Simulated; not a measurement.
Entries from a set of simulations; values are calculated unless marked as measured.

```xyz
15
Lattice="3.358 0.000 0.000 -1.679 2.909 0.000 0.000 0.000 38.148" Properties=species:S:1:pos:R:3 subject="5-layer 1T-NiS2 (AA) in a perpendicular field" method="plane-wave DFT, PBE-D3(BJ), built-in PAW (and 1 further level or step)" program="unnamed code" settings_of_one_run="cutoff 420 eV, 18×18×1 k-mesh, Fermi-Dirac occupations, smearing width 0.02585 eV, 5 layers, stack 5-layer 1T-NiS2 (AA), PAW set soft 2" cost="6 runs, 13 min in all on 4 threads of Arm Neoverse V1, shared host (the runs of this entry)" notes="This run has no spin polarisation, although Ni can carry a moment. The program’s warnings: xc potential rough in thin density. The main runs have no spin polarisation; a magnetic state could lie lower and would change these results." gap_without_field="none" work_function_upper_face="5.56 eV" equivalent_conductor_thickness_atoms_held="22.2 Å"
S     1.679    0.970    9.000
Ni    0.000    0.000   10.172
S     0.000    1.939   11.312
S     1.679    0.970   13.472
Ni    0.000    0.000   14.623
S     0.000    1.939   15.781
S     1.679    0.970   17.918
Ni    0.000    0.000   19.074
S     0.000    1.939   20.230
S     1.679    0.970   22.367
Ni    0.000    0.000   23.525
S     0.000    1.939   24.676
S     1.679    0.970   26.836
Ni    0.000    0.000   27.976
S     0.000    1.939   29.148
```

[Logs are printed without paths, hosts, clocks, repeated set-up lines and the standing remarks that a program may print on its own settings, such as how far it seeks lower states.]

[Hosts, paths, dates, database ids (printed as entryN), source tags and the programs' standing remarks are cut or masked in the printed files.]

[Maps of the electrostatic potential energy from the program leave out the sawtooth potential of an applied field or a dipole correction, so their vacuum need not be flat; planar profiles and work functions include it.]
